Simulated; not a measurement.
# CH3 on Al(111), fcc start, 2x2 cell: work function, bands and core levels

Aim: how the adsorbate changes the work function, the valence spectrum and the core levels in CH3 on Al(111), fcc start, 2x2 cell.

Program: an electronic-structure code. Level of theory: DFT, PBE, plane-wave PAW, default files, scalar-relativistic. Results are calculated unless marked as measured.

### Step 1. Starting point

The cell holds 4 atoms: 4 Al. Cell: a = 2.857 Å, b = 2.857 Å, c = 21.997 Å, α = 90.0°, β = 90.0°, γ = 60.0°. It derives from Al. Vacuum lies along c.

Structure file:

```cif
data_structure
_symmetry_space_group_name_H-M 'P 1'
_symmetry_Int_Tables_number 1
_cell_length_a 2.8567
_cell_length_b 2.8567
_cell_length_c 21.9975
_cell_angle_alpha 90.000
_cell_angle_beta 90.000
_cell_angle_gamma 60.000
_cell_volume 155.47
loop_
_atom_site_label
_atom_site_type_symbol
_atom_site_fract_x
_atom_site_fract_y
_atom_site_fract_z
_atom_site_occupancy
Al1 Al 0.00000 0.00000 0.65905 1
Al2 Al 0.66667 0.66667 0.55302 1
Al3 Al 0.33333 0.33333 0.44698 1
Al4 Al 0.00000 0.00000 0.34095 1
```

### Step 2. The clean face

The clean face is the reference for what the added atoms change.

The input, input.yaml:

```yaml
crystal:
  lattice:
    - [2.856711396, 0.0, 0.0]
    - [1.428355698, 2.4739846402, 0.0]
    - [0.0, 0.0, 21.9974852626]
  atoms:
    - { symbol: Al, position: [0.0, 0.0, 0.659051937] }
    - { symbol: Al, position: [0.666666667, 0.666666667, 0.553017312] }
    - { symbol: Al, position: [0.333333333, 0.333333333, 0.446982688] }
    - { symbol: Al, position: [0.0, 0.0, 0.340948063] }
kpoints:
  mp_grid: { grid: [18, 18, 1] }
scf:
  occupations: { method: fermi_dirac, width: 0.05 }
  n_extra_bands: 12
hamiltonian:
  xc: pbe
  pseudopotentials: { kind: paw }
output:
  forces: true
  write_potential: true
  volumetric_format: []
  dos:
    projected: true
    de: 0.05
    e_range: [-30, 12]
    method: { smearing: { sigma: 0.1, scheme: gaussian } }
efield:
  axis: 3
  dipole_correction: true
relax:
  f_tol: 0.03
  max_steps: 50
  constraints: [{ sites: [2, 3] }]
```

The run is started by

```
$ dft run input.yaml --threads 4 --pin off --max-ram 12288MiB --backend cpu --events-out ev --progress --plain --runs-dir out
```

Numbers of over 12 decimals in the logs are rounded to 6 here.

Log:

```text
scf.n_extra_bands = 12 over 6 filled bands (N_el = 12.0): the run solves 18 bands
Engine: dft, x86_64-unknown-linux-gnu
Pseudopotentials: kind: paw
Pseudopotential: Al, paw, valence charge 3, recommended cutoff 420 eV (normal), Al.paw
Functional definition: PBE
  parameter kappa = 0.804
  parameter beta = 0.066725
  exchange = pbe_x(kappa = kappa, mu = beta*pi^2/3)
  correlation = pbe_c(beta = beta)
Crystal: 4 atoms, lattice volume = 155.466 Å³
Basis set: ecut = 420 eV, 3061 PW (Γ), exchange–correlation on 40×40×300 points (8 copies of the dense FFT grid, shifted against one another)
Bands: 18, of which v1, the nominal top of the filled ones, is band 6 counted from 1 (5 counted from 0)
Symmetry: 6 space group operations
k-points: 37 of 324 (time reversal used)
Non-local potential: Al, projectors of the file, l = 0: 2, l = 1: 2, l = 2: 1
PAW form: soft (Blöchl's): semilocal exchange-correlation on the pseudo side does not see the compensation charge
PAW one-centre angular grid: Al, 110 points (default); XC on 64 Gauss nodes
Initial density: superposition of atomic densities (neutral atoms: chi_scale 0, normalization atom), corrected by the library's trained network
Initial wavefunctions: pseudopotential atomic-orbital guess
Functional: x = pbe(κ = 0.804, μ = 0.219515), c = pbe(β = 0.066725)
SCF iter   1: F=—  HF=-2149.258713 eV  |F-HF|=—  |Δ(HF+E_count)|=         —  Δρ=1.41e-3  dr2=3.94e-2  ethr=1.77e-3  p=0.000 e·Å  D=3.01e-14 V/Å  ΔV_dip=-0.00 eV  dr2_dipole=4.37e-8  V_vac-E_F(+/−)=3.98/3.98 eV  ⟨swp⟩=8.9  Hψ=5531  notcnv=0  defer=60
efield: sawtooth ramp at fractional position 0.9500 (placed from the atoms, in the widest stretch of the axis that holds none; the zero of the levels goes with the place), width 0.1000; the density the first Hamiltonian is built on has a dipole p = 0.000 e·Å; the dipole correction subtracts the counter field D = 3.01e-14 V/Å, which shifts the + side's vacuum level by -0.00 eV against the − side's; the planar-averaged density in the ramp window peaks in size at 1.0e-4 e/Å³
preconditioner: auto → LDOS  [metal: Δε(μ)=0.020 eV  Ē_g=9.222 eV  σ=0.050 eV  W_gap=0.10  n_scr=12 (ndim 8)  ℏωp=10.3 eV  f_vac=0.460  D(μ)=2.35/eV (n_scr^D=10)  β→1.0]
SCF iter   2: F=—  HF=-2149.256720 eV  |F-HF|=—  |Δ(HF+E_count)|=   1.99e-3  Δρ=5.84e-4  dr2=1.65e-3  ethr=3.28e-4  p=0.000 e·Å  D=3.67e-7 V/Å  ΔV_dip=-0.00 eV  dr2_dipole=3.10e-8  V_vac-E_F(+/−)=4.06/4.06 eV  ⟨swp⟩=2.3  Hψ=1138  notcnv=0  defer=152
SCF iter   3: F=—  HF=-2149.256719 eV  |F-HF|=—  |Δ(HF+E_count)|=   3.19e-7  Δρ=2.84e-4  dr2=7.99e-4  ethr=1.38e-5  p=-0.000 e·Å  D=-4.98e-7 V/Å  ΔV_dip=0.00 eV  dr2_dipole=4.74e-10  V_vac-E_F(+/−)=4.05/4.05 eV  ⟨swp⟩=2.7  Hψ=806  notcnv=0  defer=154
iter 4 did not close the SCF: its close was put off for the readings that it lacked (scf_convergence_deferred on its scf_iter line)
SCF iter   4: F=-2149.256638 eV  HF=-2149.256644 eV  |F-HF|=6.16e-6  |Δ(HF+E_count)|=   7.53e-5  Δρ=4.38e-5  dr2=1.20e-5  ethr=6.66e-6  p=0.000 e·Å  D=4.13e-8 V/Å  ΔV_dip=-0.00 eV  dr2_dipole=3.88e-11  V_vac-E_F(+/−)=4.05/4.05 eV  ⟨swp⟩=2.0  Hψ=650  notcnv=0  defer=154
iter 5 did not close the SCF: its close was put off for the readings that it lacked (scf_convergence_deferred on its scf_iter line)
SCF iter   5: F=-2149.256645 eV  HF=-2149.256645 eV  |F-HF|=1.73e-7  |Δ(HF+E_count)|=   9.80e-7  Δρ=9.72e-6  dr2=3.26e-7  ethr=1.00e-7  p=0.000 e·Å  D=7.39e-8 V/Å  ΔV_dip=-0.00 eV  dr2_dipole=1.31e-11  V_vac-E_F(+/−)=4.05/4.05 eV  ⟨swp⟩=2.3  Hψ=844  notcnv=0  defer=154
SCF iter   6: F=-2149.256645 eV  HF=-2149.256645 eV  |F-HF|=1.17e-8  |Δ(HF+E_count)|=   2.90e-7  Δρ=2.22e-6  dr2=4.28e-8  ethr=2.71e-9  p=0.000 e·Å  D=3.37e-8 V/Å  ΔV_dip=-0.00 eV  dr2_dipole=2.72e-13  V_vac-E_F(+/−)=4.05/4.05 eV  ⟨swp⟩=13.1  Hψ=4829  notcnv=0
SCF 1 converged in 6 iterations: F = -2149.256645 eV  dr2 = 4.28e-8
  greatest PAW one-centre occupation: 0.464 electrons in one spin orbital (limit 2), on the Al atom at site 3 (counted from 0), in its partial waves of l = 0
relax step   1: F+E_penalty+E_count = -2149.25664547 eV  Δ(F+E_penalty+E_count) = +0.000e0 eV  max|allowed force component| = 1.258e-1 eV/Å  Δτ_max = 0.0000 Å  (6 SCF iters, dr2 threshold 2.25e-5 eV, accepted)
Initial density: handed on by an earlier stage of this run
Initial wavefunctions: those handed on with the density
iter 1 solved again at ethr=1.70e-4 eV; its pass at ethr=3.10e-3 eV (dr2=2.04e-2 eV) is discarded
SCF iter   1: F=—  HF=-2149.260152 eV  |F-HF|=—  |Δ(HF+E_count)|=         —  Δρ=9.79e-4  dr2=2.04e-2  ethr=1.70e-4  p=0.000 e·Å  D=3.33e-8 V/Å  ΔV_dip=-0.00 eV  dr2_dipole=3.78e-3  V_vac-E_F(+/−)=4.04/4.04 eV  ⟨swp⟩=1.9  Hψ=2783  notcnv=0  defer=170
efield: sawtooth ramp at fractional position 0.9500 (handed on by an earlier solve), width 0.1000; the density the first Hamiltonian is built on has a dipole p = 0.000 e·Å; the dipole correction subtracts the counter field D = 3.33e-8 V/Å, which shifts the + side's vacuum level by -0.00 eV against the − side's; the planar-averaged density in the ramp window peaks in size at 3.2e-6 e/Å³
preconditioner: auto → LDOS  [metal: Δε(μ)=0.019 eV  Ē_g=9.219 eV  σ=0.050 eV  W_gap=0.10  n_scr=12 (ndim 8)  ℏωp=10.3 eV  f_vac=0.459  D(μ)=2.31/eV (n_scr^D=10)  β→1.0]
SCF iter   2: F=—  HF=-2149.258723 eV  |F-HF|=—  |Δ(HF+E_count)|=   1.43e-3  Δρ=5.60e-4  dr2=2.00e-3  ethr=1.70e-4  p=-0.000 e·Å  D=-6.16e-5 V/Å  ΔV_dip=0.00 eV  dr2_dipole=4.09e-4  V_vac-E_F(+/−)=4.03/4.03 eV  ⟨swp⟩=2.0  Hψ=657  notcnv=0  defer=170
SCF iter   3: F=—  HF=-2149.258475 eV  |F-HF|=—  |Δ(HF+E_count)|=   2.48e-4  Δρ=2.33e-4  dr2=6.11e-4  ethr=1.67e-5  p=0.000 e·Å  D=1.44e-4 V/Å  ΔV_dip=-0.00 eV  dr2_dipole=5.71e-5  V_vac-E_F(+/−)=4.03/4.03 eV  ⟨swp⟩=2.2  Hψ=835  notcnv=0  defer=170
SCF iter   4: F=—  HF=-2149.258431 eV  |F-HF|=—  |Δ(HF+E_count)|=   4.40e-5  Δρ=2.18e-5  dr2=2.16e-6  ethr=5.09e-6  p=0.000 e·Å  D=1.96e-4 V/Å  ΔV_dip=-0.00 eV  dr2_dipole=7.73e-7  V_vac-E_F(+/−)=4.02/4.03 eV  ⟨swp⟩=1.7  Hψ=652  notcnv=0  defer=170
SCF iter   5: F=-2149.258434 eV  HF=-2149.258434 eV  |F-HF|=2.43e-7  |Δ(HF+E_count)|=   3.20e-6  Δρ=8.48e-6  dr2=4.65e-7  ethr=8.25e-9  p=0.000 e·Å  D=2.20e-4 V/Å  ΔV_dip=-0.00 eV  dr2_dipole=3.29e-9  V_vac-E_F(+/−)=4.02/4.03 eV  ⟨swp⟩=16.1  Hψ=4941  notcnv=0
SCF 2 converged in 5 iterations: F = -2149.258434 eV  dr2 = 4.65e-7
  greatest PAW one-centre occupation: 0.464 electrons in one spin orbital (limit 2), on the Al atom at site 0 (counted from 0), in its partial waves of l = 0
relax step   2: F+E_penalty+E_count = -2149.25843415 eV  Δ(F+E_penalty+E_count) = -1.789e-3 eV  max|allowed force component| = 3.864e-2 eV/Å  Δτ_max = 0.0430 Å  (5 SCF iters, dr2 threshold 9.90e-7 eV, accepted)
SCF iter   1: F=—  HF=-2149.258631 eV  |F-HF|=—  |Δ(HF+E_count)|=         —  Δρ=1.96e-4  dr2=6.71e-4  ethr=3.98e-5  p=0.000 e·Å  D=2.20e-4 V/Å  ΔV_dip=-0.00 eV  dr2_dipole=1.14e-4  V_vac-E_F(+/−)=4.03/4.03 eV  ⟨swp⟩=2.6  Hψ=1719  notcnv=0  defer=166
efield: sawtooth ramp at fractional position 0.9500 (handed on by an earlier solve), width 0.1000; the density the first Hamiltonian is built on has a dipole p = 0.000 e·Å; the dipole correction subtracts the counter field D = 2.20e-4 V/Å, which shifts the + side's vacuum level by -0.00 eV against the − side's; the planar-averaged density in the ramp window peaks in size at 3.0e-6 e/Å³
preconditioner: auto → LDOS  [metal: Δε(μ)=0.036 eV  Ē_g=9.212 eV  σ=0.050 eV  W_gap=0.17  n_scr=12 (ndim 8)  ℏωp=10.3 eV  f_vac=0.460  D(μ)=2.30/eV (n_scr^D=10)  β→1.0]
SCF iter   2: F=—  HF=-2149.258555 eV  |F-HF|=—  |Δ(HF+E_count)|=   7.51e-5  Δρ=1.40e-4  dr2=1.00e-4  ethr=5.59e-6  p=0.000 e·Å  D=2.48e-4 V/Å  ΔV_dip=-0.01 eV  dr2_dipole=1.07e-5  V_vac-E_F(+/−)=4.02/4.03 eV  ⟨swp⟩=1.4  Hψ=1001  notcnv=0  defer=166
SCF iter   3: F=—  HF=-2149.258549 eV  |F-HF|=—  |Δ(HF+E_count)|=   6.76e-6  Δρ=2.71e-5  dr2=1.23e-5  ethr=8.37e-7  p=0.000 e·Å  D=1.56e-4 V/Å  ΔV_dip=-0.00 eV  dr2_dipole=3.29e-6  V_vac-E_F(+/−)=4.02/4.03 eV  ⟨swp⟩=2.5  Hψ=777  notcnv=0  defer=166
SCF iter   4: F=—  HF=-2149.258574 eV  |F-HF|=—  |Δ(HF+E_count)|=   2.52e-5  Δρ=8.01e-6  dr2=1.24e-6  ethr=1.03e-7  p=0.000 e·Å  D=1.22e-4 V/Å  ΔV_dip=-0.00 eV  dr2_dipole=2.57e-7  V_vac-E_F(+/−)=4.02/4.03 eV  ⟨swp⟩=1.5  Hψ=538  notcnv=0  defer=166
SCF iter   5: F=-2149.258574 eV  HF=-2149.258574 eV  |F-HF|=5.14e-9  |Δ(HF+E_count)|=   2.66e-8  Δρ=1.91e-6  dr2=2.39e-8  ethr=8.33e-10  p=0.000 e·Å  D=1.18e-4 V/Å  ΔV_dip=-0.00 eV  dr2_dipole=6.98e-9  V_vac-E_F(+/−)=4.02/4.03 eV  ⟨swp⟩=11.8  Hψ=4066  notcnv=0
SCF 3 converged in 5 iterations: F = -2149.258574 eV  dr2 = 2.39e-8
relax step   3: F+E_penalty+E_count = -2149.25857386 eV  Δ(F+E_penalty+E_count) = -1.397e-4 eV  max|allowed force component| = 3.446e-3 eV/Å  Δτ_max = 0.0055 Å  (5 SCF iters, accepted)
NSCF: frozen V_eff on 37 k-points
the band table was solved once a step of the walk had ended and its energy, with any forces and stress, was formed, with the checks that follow a solve (5967 applications of the Hamiltonian). They found nothing against the state; the energy, forces and stress were not computed again (output.eigenvalues in the input reference)
WARN: The input density's exchange-correlation potential varies sharply where the density is thin. Do not read a vacuum level from v_tot or v_xc, or from such a field of the output density. On a cell that repeats whose density bears no net charge and no dipole along the vacuum's axis use v_es (v_loc + v_h of the components); under efield.dipole_correction with no amplitude use v_es + v_field, which holds any external [...]
SCF converged after 5 iterations
Free energy (F): -2149.258574 eV
Harris-Foulkes:  -2149.258574 eV  (|F-HF|=5.14e-9)
Internal energy: -2149.240118 eV  (E = F + TS)
E sigma→0 (E₀):  -2149.249346 eV
Entropy (-TS):   -0.018456 eV (-4.614 meV/atom)
Fermi energy:    1.109540 eV
Dipole field:    D = -0.000009 V/Å  (p = -0.000008 e·Å, saw-weighted, corrected)
Work function:   Φ+ = 4.0248 eV   Φ− = 4.0246 eV
Levels:          The Fermi level and band energies are counted from a zero that moves with the ramp; work functions are not
--- Per-component energies (eV) ---
  E_band       = -36.810086
  E_kinetic    = 87.737833
  E_local      = -2239.659444  (includes V_loc(G=0)·N_el)
  E_nonlocal   = 41.740702
  E_hartree    = 1100.516787
  E_xc         = -156.907734
  E_vxc        = -113.085475  (∫ρ·V_xc dr)
  E_paw        = -1869.248704  (= ΣΔE_a)
  E_vpaw       = -14.574711  (= ΣTr[D̂ρ^β])
  E_aug_tail   = -0.000009  (compensation charges beyond the density's cutoff)
  E_efield     = 0.000000  (sawtooth field / dipole correction)
  E_vefield    = -0.000002  (∫n·V_field dr)
  E_ewald      = 886.580450
  E_smearing   = -0.018456  (= −TS)
  E_closure    = -0.000000  (closes the sum)
  Σ components = -2149.258574   (vs F -2149.258574, Δ=0.00e0)
--- Forces (eV/Å), atoms counted from 1 ---
  atom   1  Al     0.00000000    -0.00000000     0.00344606
  atom   2  Al    -0.00000000    -0.00000000    -0.00254943
  atom   3  Al     0.00000000     0.00000000     0.02729537
  atom   4  Al     0.00000000     0.00000000    -0.02816865
  max |Σ_I F_I| component: 2.34e-5 eV/Å
--- Band table (eV; the first three rows and the last of 37) ---
  k-point 0: bands = [... 2 lower, -7.0033, -4.7404, -2.2777, 0.6417, 3.2028, 4.6949, 5.0658, 6.6550, ... 8 higher]
  k-point 1: bands = [... 2 lower, -6.9298, -4.6670, -2.2078, 0.7114, 3.2724, 4.7676, 5.1396, 6.7259, ... 8 higher]
  k-point 2: bands = [... 2 lower, -6.7096, -4.4473, -1.9983, 0.9193, 3.4787, 4.9838, 5.3596, 6.9304, ... 8 higher]
  k-point 36: bands = [... 2 lower, -1.8675, -0.9567, -0.9490, -0.8224, 0.4838, 0.4847, 1.5028, 3.0262, ... 8 higher]
--- Relaxed structure (3 steps of the walk, 3 accepted, 0 SCFs on fresh bases) ---
  F+E_penalty+E_count = -2149.25857386 eV   max|allowed force component| = 3.446e-3 eV/Å
  atoms:
    - { symbol: Al, position: [-1.1031570951960613e-18, 0, 0.657762] }
    - { symbol: Al, position: [0.666667, 0.666667, 0.551293] }
    - { symbol: Al, position: [0.333333, 0.333333, 0.446983] }
    - { symbol: Al, position: [0.0, 0.0, 0.340948] }
```

Run time: 4.7 s. Hardware: 4 threads of Intel Xeon Platinum 8559C (Emerald Rapids), shared host; peak memory 0.5 GiB.

The steps of the relaxation:

```
step  energy less that of the first step (eV)  largest force component (eV/Å)
   1                                   0.0000                          0.1258
   2                                  -0.0018                          0.0386
   3                                  -0.0019                          0.0034
```

Forces are held to the 6 operations that the run works with; a distortion that breaks them can't arise in this run.

The atoms that moved most (Å):

```csv
atom,dx,dy,dz,length
Al2,0.000,0.000,-0.038,0.038
Al1,0.000,0.000,-0.028,0.028
```

This step gave:

```
free energy                                    : -2149.2586 eV
energy at zero smearing                        : -2149.2493 eV
smearing term TS                               : 0.01846 eV
Fermi energy                                   : 1.110 eV
symmetry operations                            : 6
zero of energy                                 : Fermi level
share of occupied states in no projected shell : 0.0161 of the occupied states in the window
DOS at the Fermi level                         : 2.296 states/eV/cell
work function, upper face                      : 4.024 eV
work function, lower face                      : 4.026 eV
```

The planar mean, electrostatic potential oscillates, so the rows of the table below give means over windows of 1 Å about each position, cut where the curve ends. Its maxima inside the range that stand out by 2 % of the span (Å: eV): 8.7: -0.522, 11.0: -0.695, 13.3: -0.506. Its minima: 7.5: -7.29, 9.8: -7.43, 12.2: -7.42, 14.5: -7.28.

From the Fermi level. Table of planar mean, electrostatic potential by z; means over each step:

| z (Å) | planar mean, electrostatic potential (eV) |
| --- | --- |
| 0 | 4.03 |
| 1 | 4.03 |
| 2 | 4.03 |
| 3 | 4.03 |
| 4 | 4.01 |
| 5 | 3.89 |
| 6 | 2.42 |
| 7 | -5.03 |
| 8 | -5.25 |
| 9 | -3.11 |
| 10 | -6.82 |
| 11 | -2.28 |
| 12 | -6.91 |
| 13 | -2.86 |
| 14 | -5.44 |
| 15 | -4.81 |
| 16 | 2.53 |
| 17 | 3.89 |
| 18 | 4.01 |
| 19 | 4.02 |
| 20 | 4.02 |
| 21 | 4.02 |

The spectra weight each projected shell by its atomic cross section (Dirac–Hartree–Slater) and angular factor, for unpolarised light with the analyser at 54.7° from the beam. Broadening, on top of any smearing of the DOS itself: a Gaussian of 0.2 eV and a Lorentzian of 0.1 eV plus 0.03 times the binding energy (full widths), Fermi edge at 300 K. Each atom is damped by exp[−depth/(λ cos θ)], θ = 45° from the normal, λ from the universal curve. Curves are cut 10 eV under the photon energy, above any shell that the free atom's threshold puts out of reach, or at the lower edge of the window: 11.2 eV at 21.2 eV, 12.6 eV at 150 eV, 12.6 eV at 400 eV, 12.6 eV at 1486.7 eV and 12.6 eV at 5414.7 eV. Dipole terms alone, which is rough above 3 keV; no background, satellites or final-state effects.

Share of each shell in the spectrum's area (%), by photon energy:

```
shell  21.2 eV  150 eV  400 eV  1486.7 eV  5414.7 eV
Al 3s     52.0    43.1    58.1       81.1       93.5
Al 3p     48.0    56.9    41.9       18.9        6.5
```

At the Fermi level the DOS is 2.30 states/eV a cell, and on the broadened curves Al 3p holds 60 % of the total there.

(Part 1 of 4 ends here.)

[Logs are printed without paths, hosts, clocks, repeated set-up lines and the standing remarks that a program may print on its own settings, such as how far it seeks lower states.]

[Hosts, paths, dates, database ids (printed as entryN), source tags and the programs' standing remarks are cut or masked in the printed files.]

[Maps of the electrostatic potential energy from the program leave out the sawtooth potential of an applied field or a dipole correction, so their vacuum need not be flat; work functions include it.]
